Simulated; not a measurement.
# Simulated STM of Ni monolayer on Fe(100), started antiferromagnetic

Wanted: filled- and empty-state images of Ni monolayer on Fe(100), started antiferromagnetic.

Calculated with an electronic-structure code; plane-wave DFT, PBE, built-in PAW, in the first sound run; inputs show where later runs differ.

### 1. The starting structure

The cell holds 12 atoms: 10 Fe and 2 Ni. Its edges and angles: a = 4.059 Å, b = 4.059 Å, c = 24.123 Å, α = 90.0°, β = 90.0°, γ = 90.0°. Vacuum lies along c.

Coordinates:

```cif
data_structure
_symmetry_space_group_name_H-M 'P 1'
_symmetry_Int_Tables_number 1
_cell_length_a 4.0588
_cell_length_b 4.0588
_cell_length_c 24.1228
_cell_angle_alpha 90.000
_cell_angle_beta 90.000
_cell_angle_gamma 90.000
_cell_volume 397.39
loop_
_atom_site_label
_atom_site_type_symbol
_atom_site_fract_x
_atom_site_fract_y
_atom_site_fract_z
_atom_site_occupancy
Fe1 Fe 0.00000 0.50000 0.35236 1
Fe2 Fe 0.50000 0.00000 0.35236 1
Fe3 Fe 0.00000 0.00000 0.41185 1
Fe4 Fe 0.50000 0.50000 0.41185 1
Fe5 Fe 0.00000 0.50000 0.47134 1
Fe6 Fe 0.50000 0.00000 0.47134 1
Fe7 Fe 0.00000 0.00000 0.53083 1
Fe8 Fe 0.50000 0.50000 0.53083 1
Fe9 Fe 0.00000 0.50000 0.59031 1
Fe10 Fe 0.50000 0.00000 0.59031 1
Ni11 Ni 0.00000 0.00000 0.64764 1
Ni12 Ni 0.50000 0.50000 0.64764 1
```

### 2. Relaxation

The structure is relaxed first, because levels and dipoles at a surface follow the positions of the outer atoms.

input.yaml

```yaml
crystal:
  lattice:
    - [4.058792924, 0.0, 0.0]
    - [0.0, 4.058792924, 0.0]
    - [0.0, 0.0, 24.1228181818]
  atoms:
    - { symbol: Fe, position: [0.0, 0.5, 0.3523634733], spin: 2.5 }
    - { symbol: Fe, position: [0.5, 0.0, 0.3523634733], spin: 2.5 }
    - { symbol: Fe, position: [0.0, 0.0, 0.4118507185], spin: 2.5 }
    - { symbol: Fe, position: [0.5, 0.5, 0.4118507185], spin: 2.5 }
    - { symbol: Fe, position: [0.0, 0.5, 0.4713379637], spin: 2.5 }
    - { symbol: Fe, position: [0.5, 0.0, 0.4713379637], spin: 2.5 }
    - { symbol: Fe, position: [0.0, 0.0, 0.5308252089], spin: 2.5 }
    - { symbol: Fe, position: [0.5, 0.5, 0.5308252089], spin: 2.5 }
    - { symbol: Fe, position: [0.0, 0.5, 0.5903124541], spin: 2.5 }
    - { symbol: Fe, position: [0.5, 0.0, 0.5903124541], spin: 2.5 }
    - { symbol: Ni, position: [0.0, 0.0, 0.6476365267], spin: 3.0 }
    - { symbol: Ni, position: [0.5, 0.5, 0.6476365267], spin: -3.0 }
magnetization:
  spin_polarized: true
kpoints:
  mp_grid: { grid: [7, 7, 1] }
hamiltonian:
  xc: pbe
scf:
  occupations: { method: fermi_dirac, width: 0.1 }
  convergence: { dr2_threshold: 1.0e-08 }
efield:
  axis: 3
  dipole_correction: true
  ramp_position: 0.97
  ramp_width: 0.06
relax:
  f_tol: 0.015
  max_steps: 90
  constraints: [{ sites: [0, 1, 2, 3] }]
output:
  write_potential: true
  write_density: true
  volumetric_format: npy
```

On the command line:

```
$ dft run input.yaml --threads 4 --pin off --max-ram 12288MiB --backend cpu --events-out ev --progress --plain --runs-dir out
```

Numbers of over 12 decimals in the logs are rounded to 6 here.

Log:

```text
Warning: where an SCF of this run starts from atoms to list the orders of its open shells, Ni (site 10, from 0) starts with 2.00 μB on its 3d shell, in the place of the 3.00 μB that the deck gives it: its open shells can hold no more by Hund's first rule. To start from spheres of the given moment, type scf.initial_density.shell_occupations: []
Warning: where an SCF of this run starts from atoms to list the orders of its open shells, Ni (site 11, from 0) starts with -2.00 μB on its 3d shell, in the place of the -3.00 μB that the deck gives it: its open shells can hold no more by Hund's first rule. To start from spheres of the given moment, type scf.initial_density.shell_occupations: []
Engine: dft, x86_64-unknown-linux-gnu
Pseudopotentials: kind: paw
Pseudopotential: Fe, paw, valence charge 16, recommended cutoff 420 eV (normal), Fe.paw
Pseudopotential: Ni, paw, valence charge 18, recommended cutoff 420 eV (normal), Ni.paw
Functional definition: PBE
  parameter kappa = 0.804
  parameter beta = 0.066725
  exchange = pbe_x(kappa = kappa, mu = beta*pi^2/3)
  correlation = pbe_c(beta = beta)
Crystal: 12 atoms, lattice volume = 397.394 Å³
Basis set: ecut = 420 eV, 7809 PW (Γ), exchange–correlation on 60×60×324 points (8 copies of the dense FFT grid, shifted against one another)
Bands: 137, of which v1, the nominal top of the filled ones, is band 98 counted from 1 (97 counted from 0)
Symmetry: 8 space group operations
k-points: 10 of 49
Non-local potential: Fe, projectors of the file, l = 0: 3, l = 1: 2, l = 2: 3, l = 3: 1
Non-local potential: Ni, projectors of the file, l = 0: 3, l = 1: 2, l = 2: 3, l = 3: 1
PAW form: soft (Blöchl's): semilocal exchange-correlation on the pseudo side does not see the compensation charge
PAW one-centre angular grid: Fe, 590 points (default); XC on 64 Gauss nodes
PAW one-centre angular grid: Ni, 590 points (default); XC on 64 Gauss nodes
Initial density: superposition of atomic densities (neutral atoms: chi_scale 0, normalization atom)
Starting moments: Σ|m| = 31 μB on 12 of 12 sites
Initial wavefunctions: pseudopotential atomic-orbital guess
Functional: x = pbe(κ = 0.804, μ = 0.219515), c = pbe(β = 0.066725)
SCF iter   1: F=—  HF=-56475.770588 eV  |F-HF|=—  |Δ(HF+E_count)|=         —  Δρ=4.40e-2 (↑2.14e-2 ↓4.40e-2)  dr2=3.56e1  dr2_m=2.15e0  M=24.515 μB ∫|m|=27.857 μB  β_m=1.00  ethr=3.10e-3  p=-0.000 e·Å  D=-5.02e-7 V/Å  ΔV_dip=0.00 eV  dr2_dipole=4.14e-1  V_vac-E_F(+/−)=7.33/7.33 eV  ⟨swp⟩=8.9  Hψ=13399  notcnv=0  defer=145
Mixer restart at iter 1: flushing history
efield: sawtooth ramp at fractional position 0.9700 (set: `efield.ramp_position`, or a place that a band, a saddle search or an elastic batch's reference lends), width 0.0600; the density the first Hamiltonian is built on has a dipole p = -0.000 e·Å; the dipole correction subtracts the counter field D = -5.02e-7 V/Å, which shifts the + side's vacuum level by +0.00 eV against the − side's; the planar-averaged density in the ramp window peaks in size at 8.7e-6 e/Å³
preconditioner: auto → LDOS  [metal: Δε(μ)=0.004 eV  Ē_g=7.099 eV  σ=0.100 eV  W_gap=0.01  n_scr=114 (ndim 8)  ℏωp=18.6 eV  f_vac=0.570  D(μ)=19.16/eV (n_scr^D=158)]
spin=Collinear: LDOS preconditioning applied to the charge; magnetization (m = ρ↑ − ρ↓) channel mixes plain (no charge-response kernel on spin).
SCF iter   2: F=—  HF=-56471.866159 eV  |F-HF|=—  |Δ(HF+E_count)|=    3.90e0  Δρ=1.62e-2 (↑1.62e-2 ↓1.15e-2)  dr2=6.47e0  dr2_m=4.15e-1  M=24.877 μB ∫|m|=28.386 μB  β_m=0.36  ethr=3.10e-3  p=-0.036 e·Å  D=-1.62e-2 V/Å  ΔV_dip=0.39 eV  dr2_dipole=1.97e-2  V_vac-E_F(+/−)=6.23/5.84 eV  ⟨swp⟩=2.9  Hψ=4851  notcnv=0  defer=297
density mixer auto → msr1: a metal under ldos (density of states about μ 3.02 of a free-electron gas's, 114 screened modes)
SCF iter   3: F=—  HF=-56475.472918 eV  |F-HF|=—  |Δ(HF+E_count)|=    3.61e0  Δρ=1.12e-2 (↑1.12e-2 ↓8.78e-3)  dr2=6.77e-1  dr2_m=3.00e-1  M=24.988 μB ∫|m|=28.239 μB  β_m=0.48  ethr=3.10e-3  p=-0.057 e·Å  D=-2.59e-2 V/Å  ΔV_dip=0.62 eV  dr2_dipole=4.38e-2  V_vac-E_F(+/−)=5.39/4.77 eV  ⟨swp⟩=2.5  Hψ=3677  notcnv=0  defer=297
SCF iter   4: F=—  HF=-56478.103126 eV  |F-HF|=—  |Δ(HF+E_count)|=    2.63e0  Δρ=1.21e-2 (↑1.21e-2 ↓1.06e-2)  dr2=5.89e-1  dr2_m=4.19e-1  M=25.391 μB ∫|m|=28.110 μB  β_m=0.74  ethr=3.45e-4  p=-0.063 e·Å  D=-2.86e-2 V/Å  ΔV_dip=0.69 eV  dr2_dipole=1.50e-1  V_vac-E_F(+/−)=4.83/4.14 eV  ⟨swp⟩=2.5  Hψ=4348  notcnv=0  defer=294
SCF iter   5: F=—  HF=-56479.144431 eV  |F-HF|=—  |Δ(HF+E_count)|=    1.04e0  Δρ=1.02e-2 (↑1.02e-2 ↓8.19e-3)  dr2=1.14e-1  dr2_m=2.92e-1  M=26.160 μB ∫|m|=27.925 μB  β_m=0.87  ethr=3.01e-4  p=-0.063 e·Å  D=-2.87e-2 V/Å  ΔV_dip=0.69 eV  dr2_dipole=1.15e-2  V_vac-E_F(+/−)=4.74/4.05 eV  ⟨swp⟩=2.3  Hψ=4656  notcnv=0  defer=289
SCF iter   6: F=—  HF=-56479.786195 eV  |F-HF|=—  |Δ(HF+E_count)|=         —  Δρ=2.51e-2 (↑1.87e-2 ↓2.51e-2)  dr2=4.59e-1  dr2_m=1.69e0  M=27.599 μB ∫|m|=28.827 μB  β_m=0.87  ethr=5.79e-5  p=-0.062 e·Å  D=-2.82e-2 V/Å  ΔV_dip=0.68 eV  dr2_dipole=6.68e-2  V_vac-E_F(+/−)=4.61/3.93 eV  ⟨swp⟩=2.8  Hψ=5641  notcnv=0  defer=292
Mixer restart at iter 6: flushing history
SCF iter   7: F=—  HF=-56479.775631 eV  |F-HF|=—  |Δ(HF+E_count)|=   1.06e-2  Δρ=1.05e-2 (↑1.05e-2 ↓3.78e-3)  dr2=4.19e-1  dr2_m=9.83e-2  M=27.896 μB ∫|m|=29.181 μB  β_m=0.91  ethr=5.79e-5  p=-0.059 e·Å  D=-2.68e-2 V/Å  ΔV_dip=0.65 eV  dr2_dipole=8.68e-3  V_vac-E_F(+/−)=4.48/3.83 eV  ⟨swp⟩=3.0  Hψ=6290  notcnv=0  defer=297
SCF iter   8: F=—  HF=-56480.015060 eV  |F-HF|=—  |Δ(HF+E_count)|=   2.39e-1  Δρ=1.24e-2 (↑1.24e-2 ↓1.10e-2)  dr2=1.20e0  dr2_m=8.20e-2  M=27.599 μB ∫|m|=28.941 μB  β_m=0.67  ethr=5.79e-5  p=-0.049 e·Å  D=-2.21e-2 V/Å  ΔV_dip=0.53 eV  dr2_dipole=1.51e-4  V_vac-E_F(+/−)=4.46/3.92 eV  ⟨swp⟩=3.1  Hψ=6493  notcnv=0  defer=298  recentre
SCF iter   9: F=—  HF=-56479.641563 eV  |F-HF|=—  |Δ(HF+E_count)|=   3.73e-1  Δρ=2.21e-3 (↑2.21e-3 ↓1.71e-3)  dr2=2.67e-2  dr2_m=4.48e-3  M=27.865 μB ∫|m|=29.192 μB  β_m=0.53  ethr=5.79e-5  p=-0.052 e·Å  D=-2.35e-2 V/Å  ΔV_dip=0.57 eV  dr2_dipole=1.01e-3  V_vac-E_F(+/−)=4.45/3.88 eV  ⟨swp⟩=3.0  Hψ=6069  notcnv=0  defer=298
SCF iter  10: F=—  HF=-56479.633983 eV  |F-HF|=—  |Δ(HF+E_count)|=   7.58e-3  Δρ=4.09e-4 (↑2.81e-4 ↓4.09e-4)  dr2=8.54e-4  dr2_m=2.97e-4  M=27.843 μB ∫|m|=29.179 μB  β_m=0.69  ethr=1.36e-5  p=-0.050 e·Å  D=-2.29e-2 V/Å  ΔV_dip=0.55 eV  dr2_dipole=2.05e-4  V_vac-E_F(+/−)=4.43/3.88 eV  ⟨swp⟩=2.2  Hψ=4584  notcnv=0  defer=298
[...]
SCF iter   4: F=—  HF=-56479.690904 eV  |F-HF|=—  |Δ(HF+E_count)|=   8.98e-6  Δρ=2.68e-5 (↑2.67e-5 ↓2.68e-5)  dr2=8.11e-6  dr2_m=1.94e-6  M=27.704 μB ∫|m|=29.025 μB  β_m=0.66  ethr=3.11e-8  p=-0.051 e·Å  D=-2.32e-2 V/Å  ΔV_dip=0.56 eV  dr2_dipole=5.44e-7  V_vac-E_F(+/−)=4.45/3.89 eV  ⟨swp⟩=2.0  Hψ=3761  notcnv=0  defer=294
SCF iter   5: F=—  HF=-56479.690909 eV  |F-HF|=—  |Δ(HF+E_count)|=   5.63e-6  Δρ=2.99e-5 (↑2.99e-5 ↓1.13e-5)  dr2=3.24e-6  dr2_m=1.07e-6  M=27.705 μB ∫|m|=29.026 μB  β_m=0.60  ethr=4.14e-9  p=-0.051 e·Å  D=-2.31e-2 V/Å  ΔV_dip=0.56 eV  dr2_dipole=4.95e-7  V_vac-E_F(+/−)=4.45/3.89 eV  ⟨swp⟩=2.5  Hψ=4944  notcnv=0  defer=294
SCF iter   6: F=—  HF=-56479.690909 eV  |F-HF|=—  |Δ(HF+E_count)|=   5.55e-8  Δρ=9.01e-6 (↑8.91e-6 ↓9.01e-6)  dr2=1.26e-6  dr2_m=1.41e-7  M=27.705 μB ∫|m|=29.026 μB  β_m=0.60  ethr=1.66e-9  p=-0.051 e·Å  D=-2.31e-2 V/Å  ΔV_dip=0.56 eV  dr2_dipole=1.65e-7  V_vac-E_F(+/−)=4.44/3.89 eV  ⟨swp⟩=2.1  Hψ=4050  notcnv=0  defer=294
SCF iter   7: F=—  HF=-56479.690909 eV  |F-HF|=—  |Δ(HF+E_count)|=   9.41e-8  Δρ=7.36e-6 (↑7.36e-6 ↓4.78e-6)  dr2=4.36e-7  dr2_m=1.03e-7  M=27.705 μB ∫|m|=29.026 μB  β_m=0.71  ethr=6.45e-10  p=-0.051 e·Å  D=-2.31e-2 V/Å  ΔV_dip=0.56 eV  dr2_dipole=1.70e-7  V_vac-E_F(+/−)=4.44/3.89 eV  ⟨swp⟩=2.0  Hψ=3682  notcnv=0  defer=294
SCF iter   8: F=—  HF=-56479.690909 eV  |F-HF|=—  |Δ(HF+E_count)|=   7.56e-8  Δρ=2.17e-6 (↑2.17e-6 ↓1.32e-6)  dr2=3.31e-8  dr2_m=4.12e-9  M=27.705 μB ∫|m|=29.026 μB  β_m=0.69  ethr=2.22e-10  p=-0.051 e·Å  D=-2.30e-2 V/Å  ΔV_dip=0.56 eV  dr2_dipole=6.11e-10  V_vac-E_F(+/−)=4.44/3.89 eV  ⟨swp⟩=2.0  Hψ=3667  notcnv=0  defer=294
SCF iter   9: F=—  HF=-56479.690909 eV  |F-HF|=—  |Δ(HF+E_count)|=   1.12e-8  Δρ=1.16e-6 (↑1.16e-6 ↓9.15e-7)  dr2=1.30e-8  dr2_m=1.06e-9  M=27.705 μB ∫|m|=29.026 μB  β_m=0.61  ethr=1.69e-11  p=-0.051 e·Å  D=-2.30e-2 V/Å  ΔV_dip=0.56 eV  dr2_dipole=1.54e-10  V_vac-E_F(+/−)=4.44/3.89 eV  ⟨swp⟩=3.0  Hψ=4785  notcnv=0  defer=294
SCF iter  10: F=—  HF=-56479.690909 eV  |F-HF|=—  |Δ(HF+E_count)|=  6.98e-10  Δρ=7.19e-7 (↑7.19e-7 ↓2.83e-7)  dr2=1.36e-9  dr2_m=7.70e-10  M=27.705 μB ∫|m|=29.026 μB  β_m=0.67  ethr=6.64e-12  p=-0.051 e·Å  D=-2.30e-2 V/Å  ΔV_dip=0.56 eV  dr2_dipole=6.93e-12  V_vac-E_F(+/−)=4.44/3.89 eV  ⟨swp⟩=2.0  Hψ=3668  notcnv=0  defer=294
SCF iter  11: F=-56479.690909 eV  HF=-56479.690909 eV  |F-HF|=6.04e-9  |Δ(HF+E_count)|=   1.51e-9  Δρ=1.07e-6 (↑1.75e-7 ↓1.07e-6)  dr2=6.40e-9  dr2_m=1.22e-9  M=27.705 μB ∫|m|=29.026 μB  ethr=1.00e-12  p=-0.051 e·Å  D=-2.30e-2 V/Å  ΔV_dip=0.56 eV  dr2_dipole=1.20e-9  V_vac-E_F(+/−)=4.44/3.89 eV  ⟨swp⟩=5.9  Hψ=14573  notcnv=0
the starting moments were not kept: 1 of 12 ended reversed and 11 kept their direction, counting a site from 0.1 μB. The largest reversed, site 11 (counted from 0, in the order of the report's site_moments_mub), started with -3.0 μB and closes at +8.9e-1 μB in its sphere.
SCF 4 converged in 11 iterations: F = -56479.690909 eV  dr2 = 6.40e-9
relax step   4: F+E_penalty+E_count = -56479.69090941 eV  Δ(F+E_penalty+E_count) = -6.937e-5 eV  max|allowed force component| = 1.317e-3 eV/Å  Δτ_max = 0.0047 Å  (11 SCF iters, accepted)
NSCF: frozen V_eff on 10 k-points
the band table was solved once a step of the walk had ended and its energy, with any forces and stress, was formed, with the checks that follow a solve (14280 applications of the Hamiltonian). They found nothing against the state; the energy, forces and stress were not computed again (output.eigenvalues in the input reference)
WARN: The output density's exchange-correlation potential varies sharply where the density is thin. Do not read a vacuum level from v_tot or v_xc, or from such a field of the output density. On a cell that repeats whose density bears no net charge and no dipole along the vacuum's axis use v_es (v_loc + v_h of the components); under efield.dipole_correction with no amplitude use v_es + v_field, which holds any externa [...]
SCF converged after 11 iterations
Magnetization: 27.7048 μB (111.8524 up, 84.1476 down)
Absolute magnetization: 29.0272 μB (∫|ρ↑−ρ↓|, with the PAW one-centre terms)
Spin contamination: 0.5043 ħ² per cell (⟨S²⟩ above its minimum at these occupations)
Per-site moments (μB) at R_I (Å): [(2.976497, 1.025266), (2.976497, 1.025266), (2.444654, 1.025266), (2.444654, 1.025266), (2.432660, 1.016547), (2.432660, 1.016547), (2.416959, 1.016547), (2.416958, 1.016547), (2.697387, 0.991207), (2.697387, 0.991207), (0.892661, 0.991207), (0.892656, 0.991207)]
Free energy (F): -56479.690909 eV
Harris-Foulkes:  -56479.690909 eV  (|F-HF|=6.04e-9)
Internal energy: -56479.258320 eV  (E = F + TS)
E sigma→0 (E₀):  -56479.474615 eV
Entropy (-TS):   -0.432589 eV (-36.049 meV/atom)
Fermi energy:    3.709897 eV
Dipole field:    D = -0.023006 V/Å  (p = -0.050523 e·Å, saw-weighted, corrected)
Work function:   Φ+ = 4.4426 eV   Φ− = 3.8877 eV
Levels:          The Fermi level and band energies are counted from a zero that moves with the ramp; work functions are not
--- Per-component energies (eV) ---
  E_band       = -5580.011550
  E_kinetic    = 4045.805479
  E_local      = -385128.857836  (includes V_loc(G=0)·N_el)
  E_nonlocal   = 3490.178713
  E_hartree    = 188902.736095
  E_xc         = -1333.632514
  E_vxc        = -1716.373782  (∫ρ·V_xc dr)
  E_paw        = -16944.859695  (= ΣΔE_a)
  E_vpaw       = -4076.525398  (= ΣTr[D̂ρ^β])
  E_aug_tail   = 0.008961  (compensation charges beyond the density's cutoff)
  E_efield     = 0.000581  (sawtooth field / dipole correction)
  E_vefield    = 0.290549  (∫n·V_field dr)
  E_ewald      = 150489.361896
  E_smearing   = -0.432589  (= −TS)
  E_closure    = -0.000000  (closes the sum)
  Σ components = -56479.690909   (vs F -56479.690909, Δ=0.00e0)
--- Forces (eV/Å), atoms counted from 1 ---
  atom   1  Fe    -0.00000000     0.00000000     0.41027945
  atom   2  Fe     0.00000000     0.00000000     0.41027945
  atom   3  Fe     0.00000000     0.00000000    -0.41131646
  atom   4  Fe     0.00000000     0.00000000    -0.41131637
  atom   5  Fe    -0.00000000     0.00000000     0.00131670
  atom   6  Fe     0.00000000     0.00000000     0.00131670
  atom   7  Fe     0.00000000     0.00000000    -0.00022583
  atom   8  Fe     0.00000000     0.00000000    -0.00022571
  atom   9  Fe     0.00000000     0.00000000    -0.00025855
  atom  10  Fe     0.00000000     0.00000000    -0.00025855
  atom  11  Ni     0.00000000     0.00000000     0.00017605
  atom  12  Ni     0.00000000     0.00000000     0.00018577
  max |Σ_I F_I| component: 4.73e-5 eV/Å
--- Band table (eV; the first three rows and the last of 20) ---
  k-point 0 ↑: bands = [... 94 lower, 2.5030, 2.5279, 2.5279, 2.6150, 2.6220, 2.6720, 2.6913, 2.7204, ... 35 higher]
  k-point 1 ↑: bands = [... 94 lower, 2.3593, 2.3993, 2.5570, 2.5796, 2.6346, 2.6455, 2.6652, 2.7052, ... 35 higher]
  k-point 2 ↑: bands = [... 94 lower, 2.3852, 2.4130, 2.4164, 2.5120, 2.5802, 2.6020, 2.6025, 2.6273, ... 35 higher]
  k-point 9 ↓: bands = [... 94 lower, 4.5415, 4.5488, 4.7871, 4.9675, 5.0563, 5.1003, 5.1050, 5.1232, ... 35 higher]
--- Relaxed structure (4 steps of the walk, 4 accepted, 0 SCFs on fresh bases) ---
  F+E_penalty+E_count = -56479.69090941 eV   max|allowed force component| = 1.317e-3 eV/Å
  atoms:
    - { symbol: Fe, position: [0.0, 0.5, 0.352363] }
    - { symbol: Fe, position: [0.5, 0.0, 0.352363] }
    - { symbol: Fe, position: [0.0, 0.0, 0.4118507185] }
    - { symbol: Fe, position: [0.5, 0.5, 0.4118507185] }
    - { symbol: Fe, position: [0, 0.5, 0.471601] }
    - { symbol: Fe, position: [0.5, 0.0, 0.471601] }
    - { symbol: Fe, position: [0, 0.0, 0.529557] }
    - { symbol: Fe, position: [0.5, 0.5, 0.529557] }
    - { symbol: Fe, position: [0, 0.5, 0.589843] }
    - { symbol: Fe, position: [0.5, 0.0, 0.589843] }
    - { symbol: Ni, position: [0, 0.0, 0.643182] }
    - { symbol: Ni, position: [0.5, 0.5, 0.643182] }
```

Run time: 2.3 min. Hardware: 4 threads of Intel Xeon Platinum 8488C (Sapphire Rapids), shared host; peak memory 1.8 GiB.

Step by step:

```tsv
step	energy less that of the first step (eV)	largest force component (eV/Å)
1	0.0000	0.4981
2	-0.0373	0.3045
3	-0.0561	0.0182
4	-0.0562	0.0013
```

Forces are held to the 8 operations that the run works with; a distortion that breaks them can't arise in this run.

The atoms that moved most (Å):

```tsv
atom	dx	dy	dz	length
Ni12	0.000	0.000	-0.107	0.107
Ni11	0.000	0.000	-0.107	0.107
Fe7	0.000	0.000	-0.031	0.031
Fe8	0.000	0.000	-0.031	0.031
Fe9	0.000	0.000	-0.011	0.011
Fe10	0.000	0.000	-0.011	0.011
Fe5	0.000	0.000	0.006	0.006
Fe6	0.000	0.000	0.006	0.006
```

Final coordinates:

```cif
data_structure
_symmetry_space_group_name_H-M 'P 1'
_symmetry_Int_Tables_number 1
_cell_length_a 4.0588
_cell_length_b 4.0588
_cell_length_c 24.1228
_cell_angle_alpha 90.000
_cell_angle_beta 90.000
_cell_angle_gamma 90.000
_cell_volume 397.39
loop_
_atom_site_label
_atom_site_type_symbol
_atom_site_fract_x
_atom_site_fract_y
_atom_site_fract_z
_atom_site_occupancy
Fe1 Fe 0.00000 0.50000 0.35236 1
Fe2 Fe 0.50000 0.00000 0.35236 1
Fe3 Fe 0.00000 0.00000 0.41185 1
Fe4 Fe 0.50000 0.50000 0.41185 1
Fe5 Fe 0.00000 0.50000 0.47160 1
Fe6 Fe 0.50000 0.00000 0.47160 1
Fe7 Fe 0.00000 0.00000 0.52956 1
Fe8 Fe 0.50000 0.50000 0.52956 1
Fe9 Fe 0.00000 0.50000 0.58984 1
Fe10 Fe 0.50000 0.00000 0.58984 1
Ni11 Ni 0.00000 0.00000 0.64318 1
Ni12 Ni 0.50000 0.50000 0.64318 1
```

This step gave:

- energy at zero smearing: -56479.4746 eV
- total moment: 27.70 μB
- work function, upper face: 4.443 eV
- work function, lower face: 3.888 eV
- dipole along the normal: -0.05052 e·Å
- step between the vacuum levels: 0.5550 eV

Site moment by atom:

```tsv
atom	site moment (μB)
Fe1	2.98
Fe2	2.98
Fe3	2.44
Fe4	2.44
Fe5	2.43
Fe6	2.43
Fe7	2.42
Fe8	2.42
Fe9	2.70
Fe10	2.70
Ni11	0.89
Ni12	0.89
```

The relaxation took 4 steps and lowered the energy by 0.056 eV; the largest force on the free atoms ends at 0.0013 eV/Å.

The work function of the upper face is 4.44 eV.

[end of part 1 of 5]

[Logs are printed without paths, hosts, clocks, repeated set-up lines and the standing remarks that a program may print on its own settings, such as how far it seeks lower states.]

[Hosts, paths, dates, database ids (printed as entryN), source tags and the programs' standing remarks are cut or masked in the printed files.]
